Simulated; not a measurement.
## TaInSe3 (model cell, started as cubic perovskite with Ta in the octahedra), mode at Γ of 31.2i cm⁻¹, pattern of space group no. 38: energy from the parent against largest atomic shift, fitted and tested on a withheld row

System: TaInSe3 (model cell, started as cubic perovskite with Ta in the octahedra), mode at Γ of 31.2i cm⁻¹, pattern of space group no. 38, 1 In, 1 Ta and 3 Se in the cell. Cell as run: a = 5.019, b = 5.019, c = 5.019 Å, angles 90.0, 90.0, 90.0°, 5 atoms. From the study “TaInSe3 (model cell, started as cubic perovskite with Ta in the octahedra): a soft mode frozen in”.

Method: DFT PBEsol, scalar-relativistic, plane waves, PAW. Settings shared by all rows: cutoff 420 eV, 6×6×6 k-mesh, Methfessel-Paxton occupations, smearing width 0.15 eV. Of the 7 patterns followed to their end from this parent, this one ends 140 meV/atom above the lowest, R-3c. Another end point lies within 1 meV/atom; how such a difference moves with mesh and cutoff was not tested. Each path keeps the symmetry of its pattern, so a lower phase may lie along a pattern not tried. An optical mode within 15 cm⁻¹ of zero is at the mercy of small errors in the force constants, and even its sign is uncertain. Spin-orbit coupling is left out, which can matter for the heavy elements here. The starting cell was built on a prototype and not taken from a measurement, so the phase need not exist.

The table, with one value held back:

```csv
largest atomic shift (Å),energy from the parent (meV/atom)
0,0.00
0.04,-0.09
0.08,-0.34
0.14,-0.95
0.22,-1.82
0.32,-2.06
0.45,?
0.6,26.52
```

Q: Fit the rows given and predict the energy from the parent at largest atomic shift = 0.45 Å.

**Law.** Measured from the parent, where it is zero, the energy is expanded in even powers of the amplitude, as for a mode whose two signs are alike. In symbols, E = c2 u² + c4 u⁴ + c6 u⁶, with energy from the parent in meV/atom.

**Fit.** Least squares on 6 rows gives c2 = -53.5313, c4 = 316.088 and c6 = 103.441.

```csv
largest atomic shift (Å),computed,fit,computed − fit
0.04,-0.09,-0.085,-0.005
0.08,-0.34,-0.330,-0.010
0.14,-0.95,-0.927,-0.023
0.22,-1.82,-1.839,0.019
0.32,-2.06,-2.056,-0.004
0.6,26.52,26.520,0.000
```

The quadratic term is negative, so the parent is unstable along this mode; the fit's minimum lies at u = 0.285 Å, 2.21 meV/atom down.

**Prediction.** At largest atomic shift = 0.45 Å the law predicts 2.980 meV/atom. The computed value is 2.95 meV/atom, 0.030 below the prediction. The row lies between fitted rows, so this is an interpolation. The miss is 2.3 times the rms residual of the fit, 0.013.

Measured cost of this study's runs, whether or not they are used above (PBEsol, TaInSe3, cutoff 420 eV):

| run | atoms | k-mesh | q-mesh | hardware | runs | wall time |
| --- | --- | --- | --- | --- | --- | --- |
| SCF | 5 | 4×4×4 | – | 8 threads of Arm Neoverse N1, shared host | 1 | 1.9 s |
| cell relaxation | 5 | 6×6×6 | – | 8 threads of Arm Neoverse N1, shared host | 3 | 20 to 45 s each |
| cell relaxation | 5 | 6×6×6 | – | 8 threads of Arm Neoverse N1, overloaded host | 1 | 16 s |
| DFPT phonons | 5 | 6×6×6 | 2×2×2 | 8 threads of Arm Neoverse N1, shared host | 1 | 6.8 min |
| SCF | 10 | 6×4×4 | – | 8 threads of Arm Neoverse N1, shared host | 8 | 11 to 15 s each |
| cell relaxation | 10 | 6×4×4 | – | 8 threads of Arm Neoverse N1, shared host | 1 | 94 s |
| DFPT phonons | 10 | 6×4×4 | – | 8 threads of Arm Neoverse N1, shared host | 1 | 8.1 min |
| SCF | 10 | 6×6×6 | – | 8 threads of Arm Neoverse N1, shared host | 24 | 7 to 24 s each |
| cell relaxation | 10 | 6×6×6 | – | 8 threads of Arm Neoverse N1, shared host | 3 | 1.9 to 2.3 min each |
| DFPT phonons | 10 | 6×6×6 | – | 8 threads of Arm Neoverse N1, shared host | 3 | 8.8 to 19 min each |
| SCF | 5 | 6×6×6 | – | 8 threads of Arm Neoverse N1, shared host | 24 | 2.2 to 7.5 s each |
| DFPT phonons | 5 | 6×6×6 | – | 8 threads of Arm Neoverse N1, shared host | 2 | 93 s to 1.7 min each |

[Logs are printed without paths, hosts, clocks, repeated set-up lines and the standing remarks that a program may print on its own settings, such as how far it seeks lower states.]

[Hosts, paths, dates, database ids (printed as entryN), source tags and the programs' standing remarks are cut or masked in the printed files.]
